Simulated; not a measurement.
# The 1T-GeS2 monolayer under a gate

Aim: charge, voltage and capacitance of the 1T-GeS2 monolayer in a field-effect set-up.

Method: plane-wave DFT, PBE-D3(BJ), built-in PAW, in the first sound run; inputs show where later runs differ.

## Step 1: The structure

The cell holds 3 atoms: 2 S and 1 Ge. Cell: a = 3.450 Å, b = 3.450 Å, c = 34.589 Å, α = 90.0°, β = 90.0°, γ = 120.0°. Vacuum lies along c.

## Step 2: Relaxation

The starting cell is a guess, so the in-plane lattice and the atoms are relaxed first, with the slab cut off from its images along the normal.

Input file input.yaml:

```yaml
crystal:
  lattice:
    - [3.45, 0.0, 0.0]
    - [-1.725, 2.9877876431, 0.0]
    - [0.0, 0.0, 34.5888543835]
  atoms:
    - { symbol: S, position: [0.6666666667, 0.3333333333, 0.4741411733] }
    - { symbol: Ge, position: [0.0, 0.0, 0.5] }
    - { symbol: S, position: [0.3333333333, 0.6666666667, 0.5258588267] }
  periodic: [true, true, false]
kpoints:
  mp_grid: { grid: [12, 12, 1] }
hamiltonian:
  xc: pbe
  dispersion: d3bj
scf:
  occupations: { method: fermi_dirac, width: 0.05 }
  convergence: { dr2_threshold: 1.0e-09 }
relax:
  f_tol: 0.004
  max_steps: 90
  cell: {}
output:
  write_potential: true
  write_density: true
  volumetric_format: npy
```

Started as:

```console
dft run input.yaml --threads 4 --pin off --max-ram 6144MiB --backend cpu --events-out ev --progress --plain --runs-dir out
```

Numbers of over 12 decimals in the logs are rounded to 6 here.

Log:

```text
Warning: relax.cell: scf.convergence.dr2_threshold = 1e-9 eV is looser than the 2.15862920333e-10 eV advised for a relaxation that steers and ends on the stress (1e-10 eV for each atom of the cell: 3, times the square of relax.cell.stress_2d_tol = 0.05 N/m over 11.8 Å (the atoms' height at the walk's start and 5 Å past either face), 4.241e-2 GPa, over a crystal's default 0.05). What an SCF threshold leaves in a stress goes as its square root, and in the free energy as the threshold itself, and one threshold admits the most on a small cell: [figures from the program's tests cut] Set scf.convergence.dr2_threshold to 2.15862920333e-10 eV or tighter. [rest of the remark cut]
Engine: dft, aarch64-unknown-linux-gnu
Pseudopotentials: kind: paw
Pseudopotential: S, paw, valence charge 6, recommended cutoff 420 eV (normal), S.paw
Pseudopotential: Ge, paw, valence charge 14, recommended cutoff 420 eV (normal), Ge.paw
Functional definition: PBE
  parameter kappa = 0.804
  parameter beta = 0.066725
  exchange = pbe_x(kappa = kappa, mu = beta*pi^2/3)
  correlation = pbe_c(beta = beta)
Crystal: 3 atoms, lattice volume = 356.537 Å³
Basis set: ecut = 420 eV, 6907 PW (Γ), exchange–correlation on 48×48×480 points (8 copies of the dense FFT grid, shifted against one another)
Bands: 17, of which v1, the nominal top of the filled ones, is band 13 counted from 1 (12 counted from 0)
Symmetry: 12 space group operations
Space group: P-3m1 (ITA 164), of the structure as read, at distance tolerance 7.1e-5 Å
k-points: 19 of 144
Non-local potential: S, projectors of the file, l = 0: 2, l = 1: 2, l = 2: 2
Non-local potential: Ge, projectors of the file, l = 0: 2, l = 1: 2, l = 2: 3, l = 3: 1
PAW form: soft (Blöchl's): semilocal exchange-correlation on the pseudo side does not see the compensation charge
PAW one-centre angular grid: S, 110 points (default); XC on 64 Gauss nodes
PAW one-centre angular grid: Ge, 590 points (default); XC on 64 Gauss nodes
Initial density: superposition of atomic densities (neutral atoms: chi_scale 0, normalization atom), corrected by the library's trained network
Initial wavefunctions: pseudopotential atomic-orbital guess
Functional: x = pbe(κ = 0.804, μ = 0.219515), c = pbe(β = 0.066725)
SCF iter   1: F=—  HF=-6097.164716 eV  |F-HF|=—  |Δ(HF+E_count)|=         —  Δρ=2.12e-3  dr2=1.16e-2  ethr=1.77e-3  ⟨swp⟩=13.7  Hψ=3094  notcnv=0
preconditioner: auto → Resta (q_TF=auto, 1.763 Å⁻¹)  ε∞=1.5  [insulator: Δε(μ)=1.251 eV  Ē_g=11.551 eV  σ=0.050 eV  W_gap=1.00  n_scr=18 (ndim 8)  ℏωp=7.9 eV  f_vac=0.828  D(μ)=0.00/eV (n_scr^D=0)  ε∞_Penn≈1.5  vacuum switching on, ρ_ref=9.7e-3 e/Å³]
SCF iter   2: F=—  HF=-6097.160532 eV  |F-HF|=—  |Δ(HF+E_count)|=   4.18e-3  Δρ=8.21e-4  dr2=1.62e-3  ethr=4.47e-5  ⟨swp⟩=3.6  Hψ=970  notcnv=0
SCF iter   3: F=—  HF=-6097.161310 eV  |F-HF|=—  |Δ(HF+E_count)|=   7.78e-4  Δρ=2.40e-4  dr2=2.30e-4  ethr=6.21e-6  ⟨swp⟩=3.9  Hψ=823  notcnv=0
SCF iter   4: F=—  HF=-6097.161490 eV  |F-HF|=—  |Δ(HF+E_count)|=   1.80e-4  Δρ=5.85e-5  dr2=7.74e-6  ethr=8.85e-7  ⟨swp⟩=3.3  Hψ=768  notcnv=0
SCF iter   5: F=—  HF=-6097.161492 eV  |F-HF|=—  |Δ(HF+E_count)|=   2.13e-6  Δρ=1.25e-5  dr2=4.51e-7  ethr=2.98e-8  ⟨swp⟩=3.6  Hψ=719  notcnv=0
SCF iter   6: F=—  HF=-6097.161472 eV  |F-HF|=—  |Δ(HF+E_count)|=   1.99e-5  Δρ=1.83e-6  dr2=6.37e-9  ethr=1.73e-9  ⟨swp⟩=2.8  Hψ=602  notcnv=0
SCF iter   7: F=-6097.161472 eV  HF=-6097.161472 eV  |F-HF|=1.65e-8  |Δ(HF+E_count)|=   1.19e-8  Δρ=5.38e-7  dr2=9.44e-10  ethr=3.85e-12  ⟨swp⟩=13.9  Hψ=2918  notcnv=0
SCF 1 converged in 7 iterations: F = -6097.161472 eV  dr2 = 9.44e-10
  greatest PAW one-centre occupation: 0.999 electrons in one spin orbital (limit 2), on the Ge atom at site 1 (counted from 0), in its partial waves of l = 2
relax step   1: F+E_penalty+E_count = -6097.16147235 eV  Δ(F+E_penalty+E_count) = +0.000e0 eV  max|allowed force component| = 6.278e0 eV/Å  Δτ_max = 0.0000 Å  P = +23.462 N/m  Ω = 356.537 Å³  fix = [c, alpha, beta]  reactions: c +0.000 N/m  (7 SCF iters, accepted)
Crystal: 3 atoms, lattice volume = 363.130 Å³
Basis set: ecut = 420 eV, 7093 PW (Γ), exchange–correlation on 48×48×480 points (8 copies of the dense FFT grid, shifted against one another)
Initial density: handed on by an earlier stage of this run
Initial wavefunctions: those handed on with the density
iter 1 solved again at ethr=7.46e-4 eV; its pass at ethr=3.10e-3 eV (dr2=1.94e-1 eV) is discarded
SCF iter   1: F=—  HF=-6099.335729 eV  |F-HF|=—  |Δ(HF+E_count)|=         —  Δρ=5.82e-3  dr2=1.92e-1  ethr=7.46e-4  ⟨swp⟩=2.0  Hψ=2908  notcnv=0
preconditioner: auto → Resta (q_TF=auto, 1.758 Å⁻¹)  ε∞=1.5  [insulator: Δε(μ)=1.235 eV  Ē_g=10.919 eV  σ=0.050 eV  W_gap=1.00  n_scr=18 (ndim 8)  ℏωp=7.8 eV  f_vac=0.818  D(μ)=0.00/eV (n_scr^D=0)  ε∞_Penn≈1.5  vacuum switching on, ρ_ref=8.6e-3 e/Å³]
SCF iter   2: F=—  HF=-6099.293413 eV  |F-HF|=—  |Δ(HF+E_count)|=   4.23e-2  Δρ=2.52e-3  dr2=1.43e-2  ethr=7.38e-4  ⟨swp⟩=3.5  Hψ=669  notcnv=0
SCF iter   3: F=—  HF=-6099.291812 eV  |F-HF|=—  |Δ(HF+E_count)|=   1.60e-3  Δρ=1.39e-3  dr2=2.81e-3  ethr=5.50e-5  ⟨swp⟩=2.6  Hψ=609  notcnv=0
SCF iter   4: F=—  HF=-6099.292101 eV  |F-HF|=—  |Δ(HF+E_count)|=   2.90e-4  Δρ=3.27e-4  dr2=1.94e-4  ethr=1.08e-5  ⟨swp⟩=2.8  Hψ=567  notcnv=0
SCF iter   5: F=—  HF=-6099.292081 eV  |F-HF|=—  |Δ(HF+E_count)|=   2.03e-5  Δρ=6.87e-5  dr2=1.12e-5  ethr=7.46e-7  ⟨swp⟩=2.1  Hψ=580  notcnv=0
SCF iter   6: F=—  HF=-6099.291952 eV  |F-HF|=—  |Δ(HF+E_count)|=   1.29e-4  Δρ=1.09e-5  dr2=6.48e-7  ethr=4.31e-8  ⟨swp⟩=3.8  Hψ=743  notcnv=0
SCF iter   7: F=—  HF=-6099.291931 eV  |F-HF|=—  |Δ(HF+E_count)|=   2.09e-5  Δρ=4.84e-6  dr2=9.53e-8  ethr=2.49e-9  ⟨swp⟩=2.7  Hψ=640  notcnv=0
SCF iter   8: F=—  HF=-6099.291931 eV  |F-HF|=—  |Δ(HF+E_count)|=   4.89e-8  Δρ=9.57e-7  dr2=2.27e-9  ethr=3.66e-10  ⟨swp⟩=3.2  Hψ=705  notcnv=0
SCF iter   9: F=-6099.291931 eV  HF=-6099.291931 eV  |F-HF|=4.49e-10  |Δ(HF+E_count)|=   1.27e-9  Δρ=1.28e-7  dr2=3.91e-11  ethr=3.85e-12  ⟨swp⟩=12.5  Hψ=2654  notcnv=0
SCF 2 converged in 9 iterations: F = -6099.291931 eV  dr2 = 3.91e-11
relax step   2: F+E_penalty+E_count = -6099.29193129 eV  Δ(F+E_penalty+E_count) = -2.130e0 eV  max|allowed force component| = 3.689e0 eV/Å  Δτ_max = 0.1954 Å  P = +8.014 N/m  Ω = 363.130 Å³  energy of the carried Pulay correction = -2.025e-4 eV  fix = [c, alpha, beta]  reactions: c +0.000 N/m  (9 SCF iters, accepted)
Crystal: 3 atoms, lattice volume = 360.161 Å³
Basis set: ecut = 420 eV, 7021 PW (Γ), exchange–correlation on 48×48×480 points (8 copies of the dense FFT grid, shifted against one another)
iter 1 solved again at ethr=4.40e-4 eV; its pass at ethr=3.10e-3 eV (dr2=1.14e-1 eV) is discarded
SCF iter   1: F=—  HF=-6100.277864 eV  |F-HF|=—  |Δ(HF+E_count)|=         —  Δρ=5.20e-3  dr2=9.27e-2  ethr=4.40e-4  ⟨swp⟩=2.2  Hψ=2806  notcnv=0
preconditioner: auto → Resta (q_TF=auto, 1.761 Å⁻¹)  ε∞=1.6  [insulator: Δε(μ)=1.087 eV  Ē_g=10.468 eV  σ=0.050 eV  W_gap=1.00  n_scr=18 (ndim 8)  ℏωp=7.8 eV  f_vac=0.808  D(μ)=0.00/eV (n_scr^D=0)  ε∞_Penn≈1.6  vacuum switching on, ρ_ref=7.9e-3 e/Å³]
SCF iter   2: F=—  HF=-6100.259602 eV  |F-HF|=—  |Δ(HF+E_count)|=   1.83e-2  Δρ=2.43e-3  dr2=1.38e-2  ethr=3.57e-4  ⟨swp⟩=3.3  Hψ=594  notcnv=0
SCF iter   3: F=—  HF=-6100.257983 eV  |F-HF|=—  |Δ(HF+E_count)|=   1.62e-3  Δρ=1.10e-3  dr2=2.86e-3  ethr=5.32e-5  ⟨swp⟩=2.5  Hψ=590  notcnv=0
SCF iter   4: F=—  HF=-6100.257832 eV  |F-HF|=—  |Δ(HF+E_count)|=   1.51e-4  Δρ=1.47e-4  dr2=6.21e-5  ethr=1.10e-5  ⟨swp⟩=2.8  Hψ=532  notcnv=0
SCF iter   5: F=—  HF=-6100.257854 eV  |F-HF|=—  |Δ(HF+E_count)|=   2.26e-5  Δρ=3.50e-5  dr2=3.55e-6  ethr=2.39e-7  ⟨swp⟩=3.4  Hψ=710  notcnv=0
SCF iter   6: F=—  HF=-6100.257856 eV  |F-HF|=—  |Δ(HF+E_count)|=   1.15e-6  Δρ=7.51e-6  dr2=1.37e-7  ethr=1.36e-8  ⟨swp⟩=3.0  Hψ=665  notcnv=0
SCF iter   7: F=—  HF=-6100.257835 eV  |F-HF|=—  |Δ(HF+E_count)|=   2.08e-5  Δρ=2.89e-6  dr2=1.52e-8  ethr=5.26e-10  ⟨swp⟩=3.3  Hψ=765  notcnv=0
SCF iter   8: F=-6100.257835 eV  HF=-6100.257835 eV  |F-HF|=1.24e-9  |Δ(HF+E_count)|=   3.08e-8  Δρ=4.50e-7  dr2=4.65e-10  ethr=3.85e-12  ⟨swp⟩=9.6  Hψ=2801  notcnv=0
SCF 3 converged in 8 iterations: F = -6100.257835 eV  dr2 = 4.65e-10
relax step   3: F+E_penalty+E_count = -6100.25783476 eV  Δ(F+E_penalty+E_count) = -9.659e-1 eV  max|allowed force component| = 1.314e0 eV/Å  Δτ_max = 0.1946 Å  P = +0.577 N/m  Ω = 360.161 Å³  energy of the carried Pulay correction = -1.118e-4 eV  fix = [c, alpha, beta]  reactions: c +0.000 N/m  (8 SCF iters, accepted)
[...]
relax step   4: F+E_penalty+E_count = -6100.37347532 eV  Δ(F+E_penalty+E_count) = -1.156e-1 eV  max|allowed force component| = 5.369e-1 eV/Å  Δτ_max = 0.1637 Å  P = +0.884 N/m  Ω = 340.465 Å³  energy of the carried Pulay correction = +5.098e-4 eV  fix = [c, alpha, beta]  reactions: c +0.000 N/m  (10 SCF iters, accepted)
[...]
relax step   5: F+E_penalty+E_count = -6100.40598627 eV  Δ(F+E_penalty+E_count) = -3.251e-2 eV  max|allowed force component| = 6.668e-2 eV/Å  Δτ_max = 0.0547 Å  P = +0.112 N/m  Ω = 348.904 Å³  energy of the carried Pulay correction = +2.392e-4 eV  fix = [c, alpha, beta]  reactions: c +0.000 N/m  (8 SCF iters, accepted)
[...]
relax step   6: F+E_penalty+E_count = -6100.40630998 eV  Δ(F+E_penalty+E_count) = -3.237e-4 eV  max|allowed force component| = 4.177e-3 eV/Å  Δτ_max = 0.0050 Å  P = -0.021 N/m  Ω = 349.136 Å³  energy of the carried Pulay correction = +2.319e-4 eV  fix = [c, alpha, beta]  reactions: c -0.000 N/m  (6 SCF iters, accepted)
[...]
relax step   7: F+E_penalty+E_count = -6100.40631536 eV  Δ(F+E_penalty+E_count) = -5.385e-6 eV  max|allowed force component| = 1.642e-5 eV/Å  Δτ_max = 0.0002 Å  P = -0.001 N/m  Ω = 349.049 Å³  energy of the carried Pulay correction = +2.346e-4 eV  fix = [c, alpha, beta]  reactions: c -0.000 N/m  (4 SCF iters, accepted)
Initial wavefunctions: pseudopotential atomic-orbital guess (no wavefunctions were taken with the density)
iter 1 solved again at ethr=1.04e-6 eV; its pass at ethr=3.10e-3 eV (dr2=2.69e-4 eV) is discarded
SCF iter   1: F=—  HF=-6100.406257 eV  |F-HF|=—  |Δ(HF+E_count)|=         —  Δρ=5.07e-6  dr2=3.11e-8  ethr=1.04e-6  ⟨swp⟩=4.9  Hψ=4046  notcnv=0
eigensolver tolerance schedule: the retry pair's looser diagonalisation over-reported the residual by 8651.70 of it (diagonalisation noise at an unbounded share of the residual, at the tolerance the schedule requests for it); recorded, not acted on — ethr = c·dr2/N_el stays at c = 1.0e-1
preconditioner: auto → Resta (q_TF=auto, 1.770 Å⁻¹)  ε∞=1.6  [insulator: Δε(μ)=0.726 eV  Ē_g=10.276 eV  σ=0.050 eV  W_gap=1.00  n_scr=18 (ndim 8)  ℏωp=8.0 eV  f_vac=0.804  D(μ)=0.00/eV (n_scr^D=0)  ε∞_Penn≈1.6  vacuum switching on, ρ_ref=7.7e-3 e/Å³]
SCF iter   2: F=—  HF=-6100.406171 eV  |F-HF|=—  |Δ(HF+E_count)|=   8.60e-5  Δρ=2.23e-6  dr2=4.82e-9  ethr=1.20e-10  ⟨swp⟩=5.0  Hψ=1184  notcnv=0
SCF iter   3: F=—  HF=-6100.406171 eV  |F-HF|=—  |Δ(HF+E_count)|=   2.97e-8  Δρ=2.69e-6  dr2=3.34e-8  ethr=3.85e-12  ⟨swp⟩=17.8  Hψ=3392  notcnv=0
SCF iter   4: F=—  HF=-6100.406171 eV  |F-HF|=—  |Δ(HF+E_count)|=   2.33e-8  Δρ=9.47e-7  dr2=1.34e-9  ethr=1.85e-11  ⟨swp⟩=2.1  Hψ=572  notcnv=0
SCF iter   5: F=-6100.406171 eV  HF=-6100.406171 eV  |F-HF|=2.64e-11  |Δ(HF+E_count)|=   1.71e-9  Δρ=2.36e-7  dr2=4.15e-10  ethr=3.85e-12  ⟨swp⟩=9.6  Hψ=2164  notcnv=0
SCF 8 converged in 5 iterations: F = -6100.406171 eV  dr2 = 4.15e-10
relax step   8: F+E_penalty+E_count = -6100.40617106 eV  Δ(F+E_penalty+E_count) = +1.443e-4 eV  max|allowed force component| = 4.809e-5 eV/Å  Δτ_max = 0.0000 Å  P = -0.007 N/m  Ω = 349.049 Å³  fix = [c, alpha, beta]  reactions: c -0.000 N/m  stress off target by 7.27e-3 N/m on what of the cell is left free  SCF on the basis re-selected at this cell (its energy is not comparable with the rows above)  (5 SCF iters)
basis re-selected at this cell: Δ(F+E_penalty+E_count) = +1.443e-4 eV, ΔP = -0.006 N/m vs the last step (what re-selecting the basis moved, of the pressure what is left beyond the Pulay correction that the steps carried, after the strain that the cell walked since its last selection, with what the two solves' SCF thresholds leave and, on support functions, any second-order correction that the steps lacked; it is no m [...]
SCF converged after 5 iterations
Free energy (F): -6100.406171 eV
Harris-Foulkes:  -6100.406171 eV  (|F-HF|=2.64e-11)
Internal energy: -6100.406124 eV  (E = F + TS)
E sigma→0 (E₀):  -6100.406147 eV
Entropy (-TS):   -0.000047 eV (-0.016 meV/atom)
Fermi energy:    -6.002902 eV
--- Per-component energies (eV) ---
  E_band       = -496.938363
  E_kinetic    = 324.677926
  E_local      = -47517.163038  (includes V_loc(G=0)·N_el)
  E_nonlocal   = 478.558795
  E_hartree    = 23391.553188
  E_xc         = -268.875756
  E_vxc        = -238.450000  (∫ρ·V_xc dr)
  E_paw        = -3223.433872  (= ΣΔE_a)
  E_vpaw       = -327.671076  (= ΣTr[D̂ρ^β])
  E_aug_tail   = 0.000341  (compensation charges beyond the density's cutoff)
  E_ewald      = 20714.979337
  E_disp       = -0.703045  (pairwise vdW)
  E_smearing   = -0.000047  (= −TS)
  E_closure    = 0.000000  (closes the sum)
  Σ components = -6100.406171   (vs F -6100.406171, Δ=0.00e0)
--- Forces (eV/Å), atoms counted from 1 ---
  atom   1  S      0.00000000    -0.00000000    -0.00004809
  atom   2  Ge    -0.00000000    -0.00000000     0.00000000
  atom   3  S      0.00000000     0.00000000     0.00004809
  max |Σ_I F_I| component: 5.26e-31 eV/Å
--- 2D stress c σ (N/m, compression-positive) ---
       -0.007267      -0.000000      -0.000000
        0.000000      -0.007267       0.000000
       -0.000000       0.000000      -0.000000
  P = ½ c Tr σ = -0.0073 N/m
--- Band table (eV; the first three rows and the last of 19) ---
  k-point 0: bands = [... 9 lower, -6.9254, -6.9254, -6.5734, -6.5734, -4.0283, -2.2914, -1.4721, -1.4721]
  k-point 1: bands = [... 9 lower, -7.6152, -7.2853, -6.9217, -6.4229, -3.6645, -1.9113, -1.4270, -1.2733]
  k-point 2: bands = [... 9 lower, -7.8477, -7.8178, -7.5093, -6.3948, -3.6722, -1.6331, -0.7950, -0.5789]
  k-point 18: bands = [... 9 lower, -10.8095, -10.4512, -7.4085, -7.4085, -4.2880, -0.3142, -0.3142, 0.8859]
  the weakly bound empty levels are not read free of the cell's end (no_gap_told)
--- Relaxed structure (7 steps of the walk, 7 accepted, 1 SCFs on fresh bases) ---
  F+E_penalty+E_count = -6100.40617106 eV   max|allowed force component| = 4.809e-5 eV/Å   (the final SCF, on the basis selected at the relaxed cell)
  cell:  # Å, volume = 349.0490 Å³
    - [3.413578, 0, 0]
    - [-1.706789, 2.956245, 0]
    - [0, 0, 34.5888543835]
  atoms:
    - { symbol: S, position: [0.666667, 0.333333, 0.459574] }
    - { symbol: Ge, position: [0, 0, 0.500000] }
    - { symbol: S, position: [0.333333, 0.666667, 0.540426] }
```

Run time: 16 s. Hardware: 4 threads of Arm Neoverse V2, shared host; peak memory 0.63 GiB; 51 s of CPU time.

Relaxation path:

| step | energy less that of the first step (eV) | largest force component (eV/Å) | volume (Å³) |
| --- | --- | --- | --- |
| 1 | 0.0000 | 6.2778 | 356.54 |
| 2 | -2.1305 | 3.6894 | 363.13 |
| 3 | -3.0964 | 1.3145 | 360.16 |
| 4 | -3.2120 | 0.5369 | 340.46 |
| 5 | -3.2445 | 0.0667 | 348.90 |
| 6 | -3.2448 | 0.0042 | 349.14 |
| 7 | -3.2448 | 0.0000 | 349.05 |
| 8* | -3.2447 | 0.0000 | 349.05 |

Relaxation steps marked * repeat the geometry before them on a plane-wave basis chosen anew for their cell, so energy and pressure can jump there.

The run keeps the 12 symmetry operations that it works with, so distortions that break them were not tested.

| cell as run | before | after | change |
| --- | --- | --- | --- |
| a (Å) | 3.450 | 3.414 | -1.1 % |
| b (Å) | 3.450 | 3.414 | -1.1 % |

The atoms that moved most (Å, along periodic axes as changes of fractional coordinates times the final cell, across vacuum about the mean position):

| atom | dx | dy | dz | length |
| --- | --- | --- | --- | --- |
| S3 | 0.000 | 0.000 | 0.504 | 0.504 |
| S1 | 0.000 | 0.000 | -0.504 | 0.504 |

The relaxed structure:

```cif
data_structure
_symmetry_space_group_name_H-M 'P 1'
_symmetry_Int_Tables_number 1
_cell_length_a 3.4136
_cell_length_b 3.4136
_cell_length_c 34.5889
_cell_angle_alpha 90.000
_cell_angle_beta 90.000
_cell_angle_gamma 120.000
_cell_volume 349.05
loop_
_atom_site_label
_atom_site_type_symbol
_atom_site_fract_x
_atom_site_fract_y
_atom_site_fract_z
_atom_site_occupancy
S1 S 0.66667 0.33333 0.45957 1
Ge2 Ge 0.00000 0.00000 0.50000 1
S3 S 0.33333 0.66667 0.54043 1
```

The lattice constant a goes from 3.450 to 3.414 Å.

(Continued in part 2 of 3.)

[Logs are printed without paths, hosts, clocks, repeated set-up lines and the standing remarks that a program may print on its own settings, such as how far it seeks lower states.]

[Hosts, paths, dates, database ids (printed as entryN), source tags and the programs' standing remarks are cut or masked in the printed files.]

[Maps of the electrostatic potential energy from the program leave out the sawtooth potential of an applied field or a dipole correction, so their vacuum need not be flat; planar profiles and work functions include it.]
